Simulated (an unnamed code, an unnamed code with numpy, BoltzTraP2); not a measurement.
# Band extrema and thermoelectric coefficients of ScRhN2 (invented, alpha-NaFeO2 type), part 3 of 4

How do electrons and holes move in ScRhN2 (invented, alpha-NaFeO2 type)? Find the band edges, their curvature and the transport coefficients against doping.

unnamed code; DFT PBEsol, scalar-relativistic, plane waves, PAW.

So far, gap on the ground-state mesh (eV): step 3 (rough relaxation) 0.507; step 4 (relaxing the structure) 0.539; step 5 (tight relaxation) 0.540. The relaxed cell has a = 3.188, c = 13.663 Å (conventional setting).

### Step 9. Effective masses

The curvature is taken from levels at small steps around each extremum, in 13 directions and at two step lengths.

File input.yaml:

```yaml
crystal:
  lattice:
    - [1.5938457753, 0.9202072874, 4.5544962148]
    - [-1.5938457753, 0.9202072874, 4.5544962148]
    - [0.0, -1.8404145748, 4.5544962147]
  atoms:
    - { symbol: Sc, position: [1.0, 0.0, 0.0] }
    - { symbol: Rh, position: [0.5, 0.5, 0.5] }
    - { symbol: "N", position: [0.2436385682, 0.2436385682, 0.2436385682] }
    - { symbol: "N", position: [0.7563614318, 0.7563614318, 0.7563614318] }
kpoints:
  mp_grid: { grid: [15, 15, 15] }
hamiltonian:
  xc: pbesol
scf:
  occupations: { method: gaussian, width: 0.01 }
  n_extra_bands: 10
output:
  eigenvalues: true
  eigenstates:
    kpoints:
      - [0.0, 0.0, 0.0]
      - [0.002029347, -0.002029347, 0.0]
      - [0.001171644, 0.001171644, -0.002343289]
      - [0.005798965, 0.005798965, 0.005798965]
      - [0.002263443, -0.000606488, -0.001656955]
      - [0.000606488, -0.002263443, 0.001656955]
      - [0.005535453, 0.002665522, 0.004100487]
      - [-0.002665522, -0.005535453, -0.004100487]
      [... 257 more points cut here ...]
checkpoint:
  read: start.run
  write: ck
  compress: false
  write_wavefunctions: false
  write_every: 100000
```

Run with:

```sh
$ dft run input.yaml --threads 2 --pin off --max-ram 5120MiB --backend cpu --events-out ev --progress --plain --runs-dir out
```

Numbers of over 12 decimals in the logs are rounded to 6 here.

The log of the run:

```text
[...]
Crystal: 4 atoms, lattice volume = 40.080 Å³
Basis set: ecut = 420 eV, 795 PW (Γ), FFT grids on a1−a3, a2−a3, a3
Bands: 29, of which v1, the nominal top of the filled ones, is band 19 counted from 1 (18 counted from 0)
Symmetry: 12 space group operations
[...]
k-points: 344 of 3375
[...]
SCF iter   6: F=-9210.615837 eV  HF=-9210.615837 eV  |F-HF|=1.82e-12  |Δ(HF+E_count)|=  1.82e-12  Δρ=8.32e-8  dr2=2.20e-12  ethr=1.00e-12  ⟨swp⟩=1.0  Hψ=21328  notcnv=0
SCF 1 converged in 6 iterations: F = -9210.615837 eV  dr2 = 2.20e-12
[...]
SCF converged after 6 iterations
Free energy (F): -9210.615837 eV
[...]
Internal energy: -9210.615837 eV  (E = F + TS)
E sigma→0 (E₀):  -9210.615837 eV
Fermi energy:    17.498717 eV
[...]
--- Band table (eV; the first three rows and the last of 344) ---
  k-point 0: bands = [... 15 lower, 15.6868, 15.6868, 16.2377, 16.4542, 17.7686, 17.7686, 20.4942, 20.4942, ... 6 higher]
  k-point 1: bands = [... 15 lower, 15.3874, 15.8324, 16.1190, 16.4658, 17.8345, 18.2430, 20.3606, 20.4952, ... 6 higher]
  k-point 2: bands = [... 15 lower, 14.8350, 15.8928, 16.0789, 16.7286, 18.0374, 18.8100, 20.1898, 20.5230, ... 6 higher]
  k-point 343: bands = [... 15 lower, 13.7469, 14.7537, 14.8804, 16.5803, 19.2580, 19.5389, 19.5638, 20.2751, ... 6 higher]
```

It took 4.8 s on 2 threads of AMD EPYC 9R45, shared host; peak memory 0.63 GiB.

This step gave:

```
gap                             : 0.4979 eV
least direct gap at the extrema : 0.7341 eV
```

Principal masses from central differences at 0.008 and 0.03 1/Å; none where several bands meet, where no mass tensor could be fitted or where the gap at the point is too small for a parabola; further search points (duplicates, points on the flank of a listed extremum, points without a mass tensor) are left out. Band extrema:

| band | point | k1 | k2 | k3 | valleys in the zone | degeneracy | E - E_VBM (eV) | direct gap there (eV) | m1 (m_e) | m2 (m_e) | m3 (m_e) | DOS mass of one valley (m_e) | conductivity mass (m_e) | non-parabolicity (1/eV) |
| --- | --- | --- | --- | --- | --- | --- | --- | --- | --- | --- | --- | --- | --- | --- |
| conduction | Γ | 0 | 0 | 0 | 1 | 2 | 0.4979 | 1.314 | - | - | - | - | - | - |
| conduction | (0.07,0.07,0.19) | 0.0668 | 0.0668 | 0.1895 | 6 | 1 | 0.5715 | 1.002 | 0.146 | 0.168 | 24.1 | 0.839 | 0.234 | - |
| valence | (0.26,0.26,0.49) | 0.2634 | 0.2634 | 0.4946 | 6 | 1 | 0 | 0.7341 | 0.254 | 0.404 | 1.17 | 0.493 | 0.413 | - |
| valence | Γ-S_0 0.66 | 0 | 0.2276 | -0.2276 | 6 | 1 | -0.274 | 1.849 | 0.347 | 1.31 | 3.22 | 1.14 | 0.759 | - |

Cartesian directions of the cell. Directional masses, by row:

```csv
band,point,branch from the edge,offset from the edge (eV),m along 100 (m_e),m along 010 (m_e),m along 001 (m_e),m along 110 (m_e),m along 101 (m_e),m along 011 (m_e),m along 111 (m_e)
conduction,Γ,1,0,0.665,0.657,0.213,0.661,0.594,0.301,1.62
conduction,Γ,2,0,0.148,0.148,0.213,0.148,0.14,0.181,0.125
conduction,"(0.07,0.07,0.19)",1,0,0.146,0.511,0.248,0.227,0.184,0.174,0.163
valence,"(0.26,0.26,0.49)",1,0,0.255,0.438,0.961,0.322,0.401,0.877,0.482
valence,Γ-S_0 0.66,1,0,0.543,0.891,1.01,0.475,0.417,0.619,0.362
```

The refined gap is 0.498 eV, 42 meV under the value on the ground-state mesh, which misses an extremum.

### Step 10. Transport from the interpolated bands

Boltzmann transport with one relaxation time: doping only moves the chemical potential, and τ drops out of the Seebeck and Hall coefficients.

This step: DFT PBEsol, scalar-relativistic, plane waves, PAW (unnamed code with numpy post-processing).

Numbers from this step:

```
hole density-of-states mass at 300 K     : 1.98 m_e, all valleys
electron density-of-states mass at 300 K : 0.907 m_e, all valleys; rough where light
gap used                                 : 0.4979 eV
```

Rigid bands, constant relaxation time; rows that the mesh does not resolve are left out; y agrees with x. Transport, by row, the first 40 of 48 rows:

| T (K) | doping (cm^-3, + holes) | mu - E_VBM (eV) | S x (uV/K) | S z (uV/K) | sigma/tau x (1/(Ω m s)) | sigma/tau z (1/(Ω m s)) | kappa_e/tau x (W/(m K s)) | kappa_e/tau z (W/(m K s)) | S² sigma/tau x (W/(m K² s)) | S² sigma/tau z (W/(m K² s)) | R_H, B along z (cm³/C) | Lorenz number (1e-8 V²/K²) | conductivity mass (m_e) | minority/majority carriers | mean S with tau ~ 1/DOS (uV/K) |
| --- | --- | --- | --- | --- | --- | --- | --- | --- | --- | --- | --- | --- | --- | --- | --- |
| 300 | -1.00e21 | 0.7677 | -41.7 | -37.8 | 8.30e19 | 7.16e19 | 5.76e14 | 5.05e14 | 1.44e11 | 1.02e11 | -0.00494 | 2.33 | 0.356 | 8.90e-15 | -17.5 |
| 300 | -3.00e20 | 0.6367 | -85.2 | -74.9 | 2.79e19 | 2.76e19 | 1.91e14 | 1.84e14 | 2.02e11 | 1.55e11 | -0.0163 | 2.26 | 0.305 | 4.70e-12 | -38.4 |
| 300 | -1.00e20 | 0.5655 | -136.5 | -128.2 | 9.84e18 | 1.06e19 | 6.49e13 | 6.51e13 | 1.83e11 | 1.74e11 | -0.0508 | 2.15 | 0.279 | 2.20e-10 | -83.1 |
| 300 | -3.00e19 | 0.5152 | -219.2 | -213.4 | 3.08e18 | 3.38e18 | 1.87e13 | 1.90e13 | 1.48e11 | 1.54e11 | -0.178 | 1.97 | 0.266 | 5.20e-9 | -164.6 |
| 300 | -1.00e19 | 0.4809 | -307.4 | -302.4 | 1.04e18 | 1.15e18 | 6.10e12 | 6.24e12 | 9.84e10 | 1.05e11 | -0.544 | 1.9 | 0.262 | 5.80e-8 | -249.1 |
| 300 | -3.00e18 | 0.4477 | -408.8 | -404 | 3.14e17 | 3.47e17 | 1.82e12 | 1.86e12 | 5.25e10 | 5.66e10 | -1.83 | 1.88 | 0.26 | 7.00e-7 | -348.2 |
| 300 | -1.00e18 | 0.4187 | -502.7 | -498 | 1.05e17 | 1.16e17 | 6.04e11 | 6.20e11 | 2.65e10 | 2.88e10 | -5.5 | 1.87 | 0.26 | 6.50e-6 | -441.4 |
| 300 | -1.00e17 | 0.3589 | -699.9 | -695.8 | 1.05e16 | 1.16e16 | 6.61e10 | 6.42e10 | 5.15e9 | 5.62e9 | -55 | 2.01 | 0.259 | 6.50e-4 | -638.8 |
| 300 | 1.00e17 | 0.1693 | 788.3 | 796.1 | 6.46e15 | 2.44e15 | 4.75e10 | 2.62e10 | 4.01e9 | 1.55e9 | 54.2 | 2.63 | 0.551 | 6.50e-4 | 709.9 |
| 300 | 1.00e18 | 0.1097 | 592.4 | 604.4 | 6.44e16 | 2.44e16 | 3.83e11 | 1.60e11 | 2.26e10 | 8.89e9 | 5.44 | 2.01 | 0.552 | 6.50e-6 | 519.4 |
| 300 | 3.00e18 | 0.0811 | 498.1 | 510.2 | 1.93e17 | 7.30e16 | 1.15e12 | 4.76e11 | 4.79e10 | 1.90e10 | 1.81 | 2.01 | 0.552 | 7.20e-7 | 425.2 |
| 300 | 1.00e19 | 0.0492 | 395.5 | 407.7 | 6.41e17 | 2.43e17 | 3.82e12 | 1.59e12 | 1.00e11 | 4.04e10 | 0.542 | 2.02 | 0.554 | 6.30e-8 | 322.9 |
| 300 | 3.00e19 | 0.0188 | 304.2 | 316.5 | 1.90e18 | 7.25e17 | 1.14e13 | 4.77e12 | 1.76e11 | 7.27e10 | 0.179 | 2.03 | 0.56 | 6.50e-9 | 232 |
| 300 | 1.00e20 | -0.019 | 211.1 | 223.8 | 6.13e18 | 2.38e18 | 3.77e13 | 1.58e13 | 2.73e11 | 1.19e11 | 0.0524 | 2.08 | 0.577 | 4.50e-10 | 140.3 |
| 300 | 3.00e20 | -0.0633 | 140.3 | 153 | 1.71e19 | 6.95e18 | 1.08e14 | 4.62e13 | 3.36e11 | 1.63e11 | 0.0161 | 2.13 | 0.618 | 2.70e-11 | 74.9 |
| 300 | 1.00e21 | -0.1339 | 80 | 89.2 | 4.87e19 | 2.19e19 | 3.13e14 | 1.43e14 | 3.12e11 | 1.74e11 | 0.00377 | 2.15 | 0.709 | 5.30e-13 | 42.7 |
| 600 | -1.00e21 | 0.7554 | -80.9 | -76.4 | 7.93e19 | 6.89e19 | 1.02e15 | 9.23e14 | 5.18e11 | 4.02e11 | -0.00489 | 2.17 | 0.372 | 1.20e-7 | -34.5 |
| 600 | -3.00e20 | 0.614 | -148.5 | -136.6 | 2.67e19 | 2.54e19 | 3.26e14 | 3.06e14 | 5.88e11 | 4.73e11 | -0.0165 | 2.03 | 0.322 | 6.20e-6 | -85.9 |
| 600 | -1.00e20 | 0.5276 | -224.3 | -211.4 | 9.28e18 | 9.29e18 | 1.12e14 | 1.06e14 | 4.67e11 | 4.15e11 | -0.0504 | 1.97 | 0.304 | 9.90e-5 | -155 |
| 600 | -3.00e19 | 0.4536 | -318.5 | -306.4 | 2.85e18 | 2.90e18 | 3.59e13 | 3.28e13 | 2.89e11 | 2.73e11 | -0.17 | 2.03 | 0.295 | 0.0014 | -248 |
| 600 | -1.00e19 | 0.3939 | -401.5 | -394.2 | 9.72e17 | 9.94e17 | 1.82e13 | 1.37e13 | 1.57e11 | 1.54e11 | -0.498 | 2.84 | 0.291 | 0.013 | -336.6 |
| 600 | -3.00e18 | 0.3362 | -426.3 | -457.7 | 3.46e17 | 3.43e17 | 2.35e13 | 1.24e13 | 6.28e10 | 7.18e10 | -1.3 | 9.57 | - | 0.12 | -413.5 |
| 600 | -1.00e18 | 0.3022 | -313.4 | -431.4 | 2.09e17 | 1.91e17 | 3.46e13 | 1.77e13 | 2.06e10 | 3.56e10 | -1.68 | 23.8 | - | 0.44 | -423.8 |
| 600 | -1.00e17 | 0.2829 | -163.5 | -357.3 | 1.75e17 | 1.45e17 | 4.06e13 | 2.23e13 | 4.68e9 | 1.85e10 | -1.42 | 34.9 | - | 0.92 | -393.4 |
| 600 | 1.00e17 | 0.2785 | -120.8 | -331.5 | 1.71e17 | 1.38e17 | 4.15e13 | 2.34e13 | 2.49e9 | 1.51e10 | -1.29 | 37.1 | - | 0.92 | -380.3 |
| 600 | 1.00e18 | 0.2592 | 82.6 | -177.8 | 1.66e17 | 1.15e17 | 4.26e13 | 2.73e13 | 1.13e9 | 3.65e9 | -0.515 | 41.9 | - | 0.44 | -289.3 |
| 600 | 3.00e18 | 0.2254 | 369.3 | 173.1 | 2.15e17 | 1.15e17 | 3.38e13 | 2.75e13 | 2.93e10 | 3.45e9 | 0.511 | 29.1 | - | 0.12 | -9.4 |
| 600 | 1.00e19 | 0.1686 | 475.4 | 452.8 | 5.38e17 | 2.38e17 | 1.84e13 | 1.55e13 | 1.21e11 | 4.88e10 | 0.415 | 6.65 | 0.653 | 0.013 | 325 |
| 600 | 3.00e19 | 0.1114 | 410 | 423.7 | 1.55e18 | 6.69e17 | 2.14e13 | 1.28e13 | 2.61e11 | 1.20e11 | 0.152 | 2.46 | 0.673 | 0.0015 | 322.5 |
| 600 | 1.00e20 | 0.0458 | 312.9 | 330.9 | 5.08e18 | 2.20e18 | 5.76e13 | 2.90e13 | 4.97e11 | 2.41e11 | 0.0452 | 1.95 | 0.685 | 1.30e-4 | 235.1 |
| 600 | 3.00e20 | -0.0201 | 226.7 | 244.7 | 1.46e19 | 6.49e18 | 1.65e14 | 8.28e13 | 7.52e11 | 3.89e11 | 0.0142 | 1.93 | 0.709 | 1.20e-5 | 153.6 |
| 600 | 1.00e21 | -0.1095 | 143.4 | 160.7 | 4.39e19 | 2.07e19 | 5.16e14 | 2.71e14 | 9.03e11 | 5.34e11 | 0.00356 | 2 | 0.78 | 6.20e-7 | 81.4 |
| 900 | -1.00e21 | 0.7323 | -116.8 | -113.9 | 7.42e19 | 6.51e19 | 1.36e15 | 1.27e15 | 1.01e12 | 8.45e11 | -0.00483 | 2.08 | 0.396 | 4.80e-5 | -54.3 |
| 900 | -3.00e20 | 0.5764 | -195 | -185.9 | 2.49e19 | 2.30e19 | 4.44e14 | 4.14e14 | 9.47e11 | 7.95e11 | -0.0165 | 1.99 | 0.349 | 0.0012 | -125 |
| 900 | -1.00e20 | 0.4704 | -272.1 | -264.3 | 8.77e18 | 8.32e18 | 2.05e14 | 1.68e14 | 6.49e11 | 5.81e11 | -0.0487 | 2.48 | 0.331 | 0.014 | -202.9 |
| 900 | -3.00e19 | 0.379 | -306.1 | -324.4 | 3.21e18 | 2.99e18 | 2.22e14 | 1.34e14 | 3.01e11 | 3.15e11 | -0.125 | 6.82 | - | 0.13 | -277.9 |
| 900 | -1.00e19 | 0.3293 | -233.3 | -305.9 | 2.00e18 | 1.75e18 | 3.08e14 | 1.76e14 | 1.09e11 | 1.64e11 | -0.163 | 15.3 | - | 0.46 | -297.8 |
| 900 | -3.00e18 | 0.3083 | -161.7 | -268.4 | 1.74e18 | 1.44e18 | 3.46e14 | 2.04e14 | 4.56e10 | 1.04e11 | -0.155 | 20.2 | - | 0.79 | -291.4 |
| 900 | -1.00e18 | 0.3022 | -135.8 | -252.7 | 1.69e18 | 1.37e18 | 3.56e14 | 2.12e14 | 3.11e10 | 8.76e10 | -0.148 | 21.6 | - | 0.92 | -286.8 |
| 900 | -1.00e17 | 0.2994 | -123.5 | -244.8 | 1.67e18 | 1.34e18 | 3.60e14 | 2.16e14 | 2.54e10 | 8.05e10 | -0.144 | 22.2 | - | 0.99 | -284.3 |

Mean of the diagonal. Seebeck coefficient against p-type doping:

```csv
p-type doping (cm^-3),300 K (μV/K),600 K (μV/K),900 K (μV/K)
1.0e17,791,-191,-161
1.0e18,596,-4.2,-150
3.0e18,502,304,-124
1.0e19,400,468,-23.6
3.0e19,308,414,205
1.0e20,215,319,340
3.0e20,144,233,287
1.0e21,83.1,149,199
```

The density of states has structure finer than the step of the table below, so its rows give means over 0.1 eV, whole bins alone (the curve runs from -1.5 to 1.98 eV). Peaks (eV: height): -1.36: 4.64, -1.02: 3.45, 1.84: 5.88, 1.94: 5.76.

Density of states against energy, zero at the valence-band maximum; means over each step:

energy (eV), density of states (states/eV/cell) and a bar:
```
     -1.4       3.88 ######################
     -1.3       4.01 #######################
     -1.2       2.63 ###############
     -1.1       2.89 #################
     -1.0       3.35 ###################
     -0.9       3.21 ###################
     -0.8       2.80 ################
     -0.7       2.91 #################
     -0.6       2.86 ################
     -0.5       2.52 ###############
     -0.4       2.11 ############
     -0.3       1.39 ########
     -0.2       0.73 ####
     -0.1       0.41 ##
      0.0       0.06 
      0.1       0.00 
      0.2       0.00 
      0.3       0.00 
      0.4       0.00 
      0.5       0.02 
      0.6       0.11 #
      0.7       0.21 #
      0.8       0.30 ##
      0.9       0.42 ##
      1.0       0.67 ####
      1.1       0.85 #####
      1.2       1.20 #######
      1.3       1.60 #########
      1.4       1.90 ###########
      1.5       2.10 ############
      1.6       2.51 ##############
      1.7       2.98 #################
      1.8       4.73 ###########################
      1.9       5.20 ##############################
```

The hot, lightly doped rows show conduction by both carriers. Its onset is set by the gap, which a semilocal level does not get right.

Settings: bands on 18×18×18 points, 3249 star functions (5 a point), sums on 120×120×120; no shift of the gap.

[end of part 3 of 4]

[Launcher and loader lines and one remark on files are left out of these logs.]

[Logs are printed without paths, hosts, clocks, repeated set-up lines and the standing remarks that a program may print on its own settings, such as how far it seeks lower states.]

[Hosts, paths, dates, database ids (printed as entryN), source tags and the programs' standing remarks are cut or masked in the printed files.]
